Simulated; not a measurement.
# B on Pt(111): change of the work function, part 2 of 4

Aim: the work function of Pt(111) at several coverages of B (fcc site), and the dipole that each adsorbate carries.

Plane-wave DFT, PBE, built-in PAW.

So far, work function, upper face (eV): step 2 (the clean slab) 5.70.

### 3. The covered slab, k-mesh 4×4×1, coverage 0.111 ML

System of this step: BPt36 (B/Pt(111)). The cell holds 37 atoms: 36 Pt and 1 B. Its edges and angles: a = 8.316 Å, b = 8.316 Å, c = 26.510 Å, α = 90.0°, β = 90.0°, γ = 60.0°. Vacuum lies along c.

The clean slab as it ended is repeated in the plane and the adsorbate is set on one face; the cell's size fixes the coverage, and the k-mesh shrinks with it to keep the sampling density about even. Adsorbate and upper layers relax, since the dipole depends on the height.

Contents of input.yaml:

```yaml
crystal:
  lattice:
    - [8.3155757468, 1.0e-10, 0.0]
    - [4.1577878733, 7.2014998438, 0.0]
    - [0.0, 0.0, 26.5097656666]
  atoms:
    - { symbol: Pt, position: [0.0, 0.0, 0.3394975313] }
    - { symbol: Pt, position: [0.1111111111, 0.1111111111, 0.4248703364] }
    - { symbol: Pt, position: [0.2222222222, 0.2222222222, 0.5118857979] }
    - { symbol: Pt, position: [0.0, 0.0, 0.5999861958] }
    - { symbol: Pt, position: [0.0, 0.3333333333, 0.3394975313] }
    - { symbol: Pt, position: [0.1111111111, 0.4444444444, 0.4248703364] }
    - { symbol: Pt, position: [0.2222222222, 0.5555555556, 0.5118857979] }
    - { symbol: Pt, position: [0.0, 0.3333333333, 0.5999861958] }
    - { symbol: Pt, position: [0.0, 0.6666666667, 0.3394975313] }
    - { symbol: Pt, position: [0.1111111111, 0.7777777778, 0.4248703364] }
    - { symbol: Pt, position: [0.2222222222, 0.8888888889, 0.5118857979] }
    - { symbol: Pt, position: [0.0, 0.6666666667, 0.5999861958] }
    - { symbol: Pt, position: [0.3333333333, 0.0, 0.3394975313] }
    - { symbol: Pt, position: [0.4444444444, 0.1111111111, 0.4248703364] }
    - { symbol: Pt, position: [0.5555555556, 0.2222222222, 0.5118857979] }
    - { symbol: Pt, position: [0.3333333333, 0.0, 0.5999861958] }
    - { symbol: Pt, position: [0.3333333333, 0.3333333333, 0.3394975313] }
    - { symbol: Pt, position: [0.4444444444, 0.4444444444, 0.4248703364] }
    - { symbol: Pt, position: [0.5555555556, 0.5555555556, 0.5118857979] }
    - { symbol: Pt, position: [0.3333333333, 0.3333333333, 0.5999861958] }
    - { symbol: Pt, position: [0.3333333333, 0.6666666667, 0.3394975313] }
    - { symbol: Pt, position: [0.4444444444, 0.7777777778, 0.4248703364] }
    - { symbol: Pt, position: [0.5555555556, 0.8888888889, 0.5118857979] }
    - { symbol: Pt, position: [0.3333333333, 0.6666666667, 0.5999861958] }
    - { symbol: Pt, position: [0.6666666667, 0.0, 0.3394975313] }
    - { symbol: Pt, position: [0.7777777778, 0.1111111111, 0.4248703364] }
    - { symbol: Pt, position: [0.8888888889, 0.2222222222, 0.5118857979] }
    - { symbol: Pt, position: [0.6666666667, 0.0, 0.5999861958] }
    - { symbol: Pt, position: [0.6666666667, 0.3333333333, 0.3394975313] }
    - { symbol: Pt, position: [0.7777777778, 0.4444444444, 0.4248703364] }
    - { symbol: Pt, position: [0.8888888889, 0.5555555556, 0.5118857979] }
    - { symbol: Pt, position: [0.6666666667, 0.3333333333, 0.5999861958] }
    - { symbol: Pt, position: [0.6666666667, 0.6666666667, 0.3394975313] }
    - { symbol: Pt, position: [0.7777777778, 0.7777777778, 0.4248703364] }
    - { symbol: Pt, position: [0.8888888889, 0.8888888889, 0.5118857979] }
    - { symbol: Pt, position: [0.6666666667, 0.6666666667, 0.5999861958] }
    - { symbol: B, position: [0.1111111111, 0.1111111111, 0.6605024687] }
kpoints:
  mp_grid: { grid: [4, 4, 1] }
hamiltonian:
  xc: pbe
scf:
  occupations: { method: fermi_dirac, width: 0.1 }
  convergence: { dr2_threshold: 1.0e-08 }
efield:
  axis: 3
  dipole_correction: true
  ramp_position: 0.97
  ramp_width: 0.06
relax:
  f_tol: 0.02
  max_steps: 60
  constraints:
    - { sites: [0, 1, 4, 5, 8, 9, 12, 13, 16, 17, 20, 21, 24, 25, 28, 29, 32, 33] }
output:
  write_potential: true
  write_density: true
  volumetric_format: npy
```

Started as:

```console
> dft run input.yaml --threads 4 --pin off --max-ram 16384MiB --backend cpu --events-out ev --progress --plain --runs-dir out
```

Numbers of over 12 decimals in the logs are rounded to 6 here.

What it wrote:

```text
[...]
Crystal: 37 atoms, lattice volume = 1587.527 Å³
Basis set: ecut = 420 eV, 30989 PW (Γ), exchange–correlation on 120×120×360 points (8 copies of the dense FFT grid, shifted against one another)
Bands: 391, of which v1, the nominal top of the filled ones, is band 326 counted from 1 (325 counted from 0)
Symmetry: 6 space group operations
[...]
k-points: 4 of 16 (time reversal used)
[...]
SCF iter   1: F=—  HF=-450974.145870 eV  |F-HF|=—  |Δ(HF+E_count)|=         —  Δρ=6.47e-3  dr2=5.39e0  ethr=1.77e-3  p=-0.017 e·Å  D=-1.89e-3 V/Å  ΔV_dip=0.05 eV  dr2_dipole=6.13e-1  V_vac-E_F(+/−)=5.32/5.27 eV  ⟨swp⟩=7.0  Hψ=6488  notcnv=0  defer=91
[...]
SCF iter  13: F=-450974.016128 eV  HF=-450974.016128 eV  |F-HF|=1.19e-8  |Δ(HF+E_count)|=   2.12e-8  Δρ=2.48e-7  dr2=2.35e-9  ethr=1.54e-12  p=0.005 e·Å  D=5.50e-4 V/Å  ΔV_dip=-0.01 eV  dr2_dipole=3.80e-11  V_vac-E_F(+/−)=5.67/5.68 eV  ⟨swp⟩=9.0  Hψ=9703  notcnv=0
SCF 1 converged in 13 iterations: F = -450974.016128 eV  dr2 = 2.35e-9
[...]
relax step   1: F+E_penalty+E_count = -450974.01612772 eV  Δ(F+E_penalty+E_count) = +0.000e0 eV  max|allowed force component| = 3.550e0 eV/Å  Δτ_max = 0.0000 Å  (13 SCF iters, accepted)
[...]
SCF iter  13: F=-450974.964629 eV  HF=-450974.964629 eV  |F-HF|=7.92e-9  |Δ(HF+E_count)|=   2.74e-8  Δρ=2.44e-7  dr2=2.94e-9  ethr=1.54e-12  p=0.021 e·Å  D=2.44e-3 V/Å  ΔV_dip=-0.06 eV  dr2_dipole=1.90e-11  V_vac-E_F(+/−)=5.61/5.68 eV  ⟨swp⟩=9.0  Hψ=9972  notcnv=0
SCF 2 converged in 13 iterations: F = -450974.964629 eV  dr2 = 2.94e-9
[...]
relax step   2: F+E_penalty+E_count = -450974.96462931 eV  Δ(F+E_penalty+E_count) = -9.485e-1 eV  max|allowed force component| = 2.020e0 eV/Å  Δτ_max = 0.1989 Å  (13 SCF iters, accepted)
SCF iter   1: F=—  HF=-450975.220654 eV  |F-HF|=—  |Δ(HF+E_count)|=         —  Δρ=3.38e-3  dr2=2.79e-1  ethr=3.73e-4  p=0.021 e·Å  D=2.44e-3 V/Å  ΔV_dip=-0.06 eV  dr2_dipole=1.89e-2  V_vac-E_F(+/−)=5.62/5.68 eV  ⟨swp⟩=4.8  Hψ=4299  notcnv=0  defer=134
[...]
SCF iter  12: F=-450975.160372 eV  HF=-450975.160372 eV  |F-HF|=1.30e-8  |Δ(HF+E_count)|=   5.54e-8  Δρ=3.34e-7  dr2=5.70e-9  ethr=1.54e-12  p=0.024 e·Å  D=2.69e-3 V/Å  ΔV_dip=-0.07 eV  dr2_dipole=7.14e-10  V_vac-E_F(+/−)=5.60/5.67 eV  ⟨swp⟩=7.8  Hψ=10250  notcnv=0
SCF 3 converged in 12 iterations: F = -450975.160372 eV  dr2 = 5.70e-9
relax step   3: F+E_penalty+E_count = -450975.16037213 eV  Δ(F+E_penalty+E_count) = -1.957e-1 eV  max|allowed force component| = 8.041e-1 eV/Å  Δτ_max = 0.1948 Å  (12 SCF iters, accepted)
[...]
relax step   4: F+E_penalty+E_count = -450975.20655657 eV  Δ(F+E_penalty+E_count) = -4.618e-2 eV  max|allowed force component| = 6.483e-2 eV/Å  Δτ_max = 0.0414 Å  (11 SCF iters, accepted)
[...]
relax step   5: F+E_penalty+E_count = -450975.20831978 eV  Δ(F+E_penalty+E_count) = -1.763e-3 eV  max|allowed force component| = 2.029e-2 eV/Å  Δτ_max = 0.0211 Å  (9 SCF iters, accepted)
SCF iter   1: F=—  HF=-450975.211909 eV  |F-HF|=—  |Δ(HF+E_count)|=         —  Δρ=1.18e-4  dr2=2.84e-4  ethr=3.06e-7  p=0.022 e·Å  D=2.49e-3 V/Å  ΔV_dip=-0.07 eV  dr2_dipole=4.42e-5  V_vac-E_F(+/−)=5.60/5.67 eV  ⟨swp⟩=2.8  Hψ=2739  notcnv=0  defer=130
[...]
SCF iter   8: F=-450975.208377 eV  HF=-450975.208377 eV  |F-HF|=1.07e-8  |Δ(HF+E_count)|=   2.82e-8  Δρ=2.67e-7  dr2=3.26e-9  ethr=1.54e-12  p=0.022 e·Å  D=2.49e-3 V/Å  ΔV_dip=-0.07 eV  dr2_dipole=4.86e-11  V_vac-E_F(+/−)=5.60/5.67 eV  ⟨swp⟩=8.2  Hψ=9226  notcnv=0
SCF 6 converged in 8 iterations: F = -450975.208377 eV  dr2 = 3.26e-9
relax step   6: F+E_penalty+E_count = -450975.20837657 eV  Δ(F+E_penalty+E_count) = -5.679e-5 eV  max|allowed force component| = 1.198e-3 eV/Å  Δτ_max = 0.0039 Å  (8 SCF iters, accepted)
NSCF: frozen V_eff on 4 k-points
[...]
WARN: The output density's exchange-correlation potential varies sharply where the density is thin. Do not read a vacuum level from v_tot or v_xc, or from such a field of the output density. On a cell that repeats whose density bears no net charge and no dipole along the vacuum's axis use v_es (v_loc + v_h of the components); under efield.dipole_correction with no amplitude use v_es + v_field, which holds any externa [...]
SCF converged after 8 iterations
Free energy (F): -450975.208377 eV
[...]
Internal energy: -450973.301403 eV  (E = F + TS)
E sigma→0 (E₀):  -450974.254890 eV
Entropy (-TS):   -1.906973 eV (-51.540 meV/atom)
Fermi energy:    4.320651 eV
Dipole field:    D = 0.002489 V/Å  (p = 0.021839 e·Å, saw-weighted, corrected)
Work function:   Φ+ = 5.6012 eV   Φ− = 5.6671 eV
[...]
--- Forces (eV/Å), atoms counted from 1 ---
  atom   1  Pt     0.00093990     0.00054265    -0.48851179
  atom   2  Pt     0.00000000     0.00000000     0.66843927
  atom   3  Pt     0.00022555     0.00013022    -0.00002861
  atom   4  Pt     0.00008792     0.00005076    -0.00014947
  atom   5  Pt     0.00000000    -0.00108530    -0.48851179
  atom   6  Pt    -0.03967002     0.03120143     0.49934314
  atom   7  Pt    -0.00059948     0.00034611     0.00075202
  atom   8  Pt     0.00000000    -0.00010152    -0.00014947
  atom   9  Pt    -0.00006970     0.00004024    -0.48605426
  atom  10  Pt    -0.04685624     0.01875453     0.49934314
  atom  11  Pt     0.00000000    -0.00026044    -0.00002861
  atom  12  Pt     0.00017307    -0.00009992    -0.00035962
  atom  13  Pt    -0.00093990     0.00054265    -0.48851179
  atom  14  Pt     0.00718622    -0.04995596     0.49934314
  atom  15  Pt     0.00000000    -0.00069222     0.00075202
  atom  16  Pt    -0.00008792     0.00005076    -0.00014947
  atom  17  Pt     0.00267968     0.00154711    -0.49025694
  atom  18  Pt     0.00000000     0.00000000     0.43268113
  atom  19  Pt     0.00059948     0.00034611     0.00075202
  atom  20  Pt     0.00036540     0.00021096    -0.00058665
  atom  21  Pt     0.00000000    -0.00309423    -0.49025694
  atom  22  Pt     0.04685624     0.01875453     0.49934314
  atom  23  Pt     0.00103772    -0.00059913     0.00076113
  atom  24  Pt     0.00000000    -0.00042193    -0.00058665
  atom  25  Pt     0.00000000    -0.00008049    -0.48605426
  atom  26  Pt    -0.00718622    -0.04995596     0.49934314
  atom  27  Pt    -0.00022555     0.00013022    -0.00002861
  atom  28  Pt    -0.00000000     0.00019985    -0.00035962
  atom  29  Pt    -0.00267968     0.00154711    -0.49025694
  atom  30  Pt     0.03967002     0.03120143     0.49934314
  atom  31  Pt    -0.00000000     0.00119826     0.00076113
  atom  32  Pt    -0.00036540     0.00021096    -0.00058665
  atom  33  Pt     0.00006970     0.00004024    -0.48605426
  atom  34  Pt     0.00000000     0.00000000     0.29678818
  atom  35  Pt    -0.00103772    -0.00059913     0.00076113
  atom  36  Pt    -0.00017307    -0.00009992    -0.00035962
  atom  37  B      0.00000000    -0.00000000    -0.00068124
  max |Σ_I F_I| component: 1.64e-5 eV/Å
--- Band table (eV) ---
  k-point 0: bands = [... 322 lower, 3.9277, 3.9515, 3.9515, 3.9719, 3.9814, 3.9814, 4.0112, 4.0112, ... 61 higher]
  k-point 1: bands = [... 322 lower, 4.1747, 4.1818, 4.2174, 4.2464, 4.3050, 4.3178, 4.3756, 4.3800, ... 61 higher]
  k-point 2: bands = [... 322 lower, 4.2906, 4.2994, 4.3079, 4.3299, 4.5120, 4.5735, 4.5817, 4.6072, ... 61 higher]
  k-point 3: bands = [... 322 lower, 4.3021, 4.3413, 4.3547, 4.3965, 4.4230, 4.4268, 4.4667, 4.4861, ... 61 higher]
--- Relaxed structure (6 steps of the walk, 6 accepted, 0 SCFs on fresh bases) ---
  F+E_penalty+E_count = -450975.20837657 eV   max|allowed force component| = 1.198e-3 eV/Å
  atoms:
    - { symbol: Pt, position: [1.1111113280699718e-11, 1.111111328069972e-11, 0.3394975313] }
    - { symbol: Pt, position: [0.111111, 0.111111, 0.4248703364] }
    - { symbol: Pt, position: [0.221579, 0.221579, 0.512743] }
    - { symbol: Pt, position: [-0.00608098, -0.00608098, 0.604967] }
    - { symbol: Pt, position: [1.1111112030448567e-11, 0.333333, 0.3394975313] }
    - { symbol: Pt, position: [0.111111, 0.444444, 0.4248703364] }
    - { symbol: Pt, position: [0.221971, 0.555681, 0.511691] }
    - { symbol: Pt, position: [-0.00608098, 0.345495, 0.604967] }
    - { symbol: Pt, position: [-2.2222168549745902e-11, 0.666667, 0.3394975313] }
    - { symbol: Pt, position: [0.111111, 0.777778, 0.4248703364] }
    - { symbol: Pt, position: [0.221579, 0.890176, 0.512743] }
    - { symbol: Pt, position: [0.000476754, 0.666428, 0.600493] }
    - { symbol: Pt, position: [0.333333, 1.1111113280699718e-11, 0.3394975313] }
    - { symbol: Pt, position: [0.444444, 0.111111, 0.4248703364] }
    - { symbol: Pt, position: [0.555681, 0.221971, 0.511691] }
    - { symbol: Pt, position: [0.345495, -0.00608098, 0.604967] }
    - { symbol: Pt, position: [0.333333, 0.333333, 0.3394975313] }
    - { symbol: Pt, position: [0.444444, 0.444444, 0.4248703364] }
    - { symbol: Pt, position: [0.555681, 0.555681, 0.511691] }
    - { symbol: Pt, position: [0.334897, 0.334897, 0.599720] }
    - { symbol: Pt, position: [0.333333, 0.666667, 0.3394975313] }
    - { symbol: Pt, position: [0.444444, 0.777778, 0.4248703364] }
    - { symbol: Pt, position: [0.554236, 0.889549, 0.512427] }
    - { symbol: Pt, position: [0.334897, 0.663540, 0.599720] }
    - { symbol: Pt, position: [0.666667, -2.22222043069289e-11, 0.3394975313] }
    - { symbol: Pt, position: [0.777778, 0.111111, 0.4248703364] }
    - { symbol: Pt, position: [0.890176, 0.221579, 0.512743] }
    - { symbol: Pt, position: [0.666428, 0.000476754, 0.600493] }
    - { symbol: Pt, position: [0.666667, 0.333333, 0.3394975313] }
    - { symbol: Pt, position: [0.777778, 0.444444, 0.4248703364] }
    - { symbol: Pt, position: [0.889549, 0.554236, 0.512427] }
    - { symbol: Pt, position: [0.663540, 0.334897, 0.599720] }
    - { symbol: Pt, position: [0.666667, 0.666667, 0.3394975313] }
    - { symbol: Pt, position: [0.777778, 0.777778, 0.4248703364] }
    - { symbol: Pt, position: [0.889549, 0.889549, 0.512427] }
    - { symbol: Pt, position: [0.666428, 0.666428, 0.600493] }
    - { symbol: B, position: [0.111111, 0.111111, 0.643789] }
```

Run time: 15 min. Hardware: 4 threads of Arm Neoverse V1, shared host; peak memory 10 GiB.

Step by step:

| step | energy less that of the first step (eV) | largest force component (eV/Å) |
| --- | --- | --- |
| 1 | 0.0000 | 3.5497 |
| 2 | -0.9485 | 2.0198 |
| 3 | -1.1442 | 0.8041 |
| 4 | -1.1904 | 0.0648 |
| 5 | -1.1922 | 0.0203 |
| 6 | -1.1922 | 0.0012 |

The run keeps the 6 symmetry operations that it works with, so distortions that break them were not tested.

The atoms that moved most (Å):

| atom | dx | dy | dz | length |
| --- | --- | --- | --- | --- |
| B37 | 0.000 | 0.000 | -0.443 | 0.443 |
| Pt4 | -0.076 | -0.044 | 0.132 | 0.158 |
| Pt16 | 0.076 | -0.044 | 0.132 | 0.158 |
| Pt8 | 0.000 | 0.088 | 0.132 | 0.158 |
| Pt27 | 0.008 | -0.005 | 0.023 | 0.025 |
| Pt3 | -0.008 | -0.005 | 0.023 | 0.025 |
| Pt11 | 0.000 | 0.009 | 0.023 | 0.025 |
| Pt24 | 0.000 | -0.023 | -0.007 | 0.024 |

Final coordinates:

```xyz
37
Lattice="8.3156 0.0000 0.0000 4.1578 7.2015 0.0000 0.0000 0.0000 26.5098" Properties=species:S:1:pos:R:3
Pt    0.0000    0.0000    9.0000
Pt    1.3859    0.8002   11.2632
Pt    2.7638    1.5957   13.5927
Pt   -0.0759   -0.0438   16.0375
Pt    1.3859    2.4005    9.0000
Pt    2.7719    3.2007   11.2632
Pt    4.1562    4.0017   13.5648
Pt    1.3859    2.4881   16.0375
Pt    2.7719    4.8010    9.0000
Pt    4.1578    5.6012   11.2632
Pt    5.5437    6.4106   13.5927
Pt    2.7748    4.7993   15.9189
Pt    2.7719    0.0000    9.0000
Pt    4.1578    0.8002   11.2632
Pt    5.5437    1.5985   13.5648
Pt    2.8477   -0.0438   16.0375
Pt    4.1578    2.4005    9.0000
Pt    5.5437    3.2007   11.2632
Pt    6.9312    4.0017   13.5648
Pt    4.1773    2.4118   15.8984
Pt    5.5437    4.8010    9.0000
Pt    6.9296    5.6012   11.2632
Pt    8.3073    6.4061   13.5843
Pt    5.5437    4.7785   15.8984
Pt    5.5437    0.0000    9.0000
Pt    6.9296    0.8002   11.2632
Pt    8.3236    1.5957   13.5927
Pt    5.5437    0.0034   15.9189
Pt    6.9296    2.4005    9.0000
Pt    8.3156    3.2007   11.2632
Pt    9.7015    3.9913   13.5843
Pt    6.9101    2.4118   15.8984
Pt    8.3156    4.8010    9.0000
Pt    9.7015    5.6012   11.2632
Pt   11.0957    6.4061   13.5843
Pt    8.3126    4.7993   15.9189
B     1.3859    0.8002   17.0667
```

Numbers from this step:

```yaml
energy_at_zero_smearing: -450974.2549 eV
work_function_upper_face: 5.601 eV
work_function_lower_face: 5.667 eV
dipole_along_the_normal: 0.02184 e·Å
step_between_the_vacuum_levels: -0.06599 eV
```

Running mean over 2.263 Å of the planar mean; the ramp of the sawtooth is left out. Table of electron's electrostatic potential energy less the Fermi level by z:

| z (Å) | electron's electrostatic potential energy less the Fermi level (eV) |
| --- | --- |
| 3.5 | 5.67 |
| 4.0 | 5.67 |
| 4.5 | 5.67 |
| 5.0 | 5.66 |
| 5.5 | 5.65 |
| 6.0 | 5.61 |
| 6.5 | 5.42 |
| 7.0 | 4.58 |
| 7.5 | 1.22 |
| 8.0 | -4.97 |
| 8.5 | -9.96 |
| 9.0 | -11.6 |
| 9.5 | -11.9 |
| 10.0 | -12.1 |
| 10.5 | -12.1 |
| 11.0 | -12.2 |
| 11.5 | -12.1 |
| 12.0 | -11.7 |
| 12.5 | -11.5 |
| 13.0 | -11.8 |
| 13.5 | -12.0 |
| 14.0 | -11.7 |
| 14.5 | -10.9 |
| 15.0 | -10.8 |
| 15.5 | -11.5 |
| 16.0 | -11.8 |
| 16.5 | -10.2 |
| 17.0 | -5.00 |
| 17.5 | 1.02 |
| 18.0 | 4.22 |
| 18.5 | 5.20 |
| 19.0 | 5.51 |
| 19.5 | 5.58 |
| 20.0 | 5.60 |
| 20.5 | 5.60 |
| 21.0 | 5.60 |
| 21.5 | 5.60 |
| 22.0 | 5.60 |
| 22.5 | 5.60 |
| 23.0 | 5.60 |

The relaxation took 6 steps and lowered the energy by 1.2 eV; the largest force on the free atoms ends at 0.0012 eV/Å.

The covered face has 5.60 eV, -0.10 eV against the clean one; the bare back face has moved by -0.00 eV, a measure of how thin the slab is.

[end of part 2 of 4]

[Logs are printed without paths, hosts, clocks, repeated set-up lines and the standing remarks that a program may print on its own settings, such as how far it seeks lower states.]

[Hosts, paths, dates, database ids (printed as entryN), source tags and the programs' standing remarks are cut or masked in the printed files.]

[Maps of the electrostatic potential energy from the program leave out the sawtooth potential of an applied field or a dipole correction, so their vacuum need not be flat; planar profiles and work functions include it.]
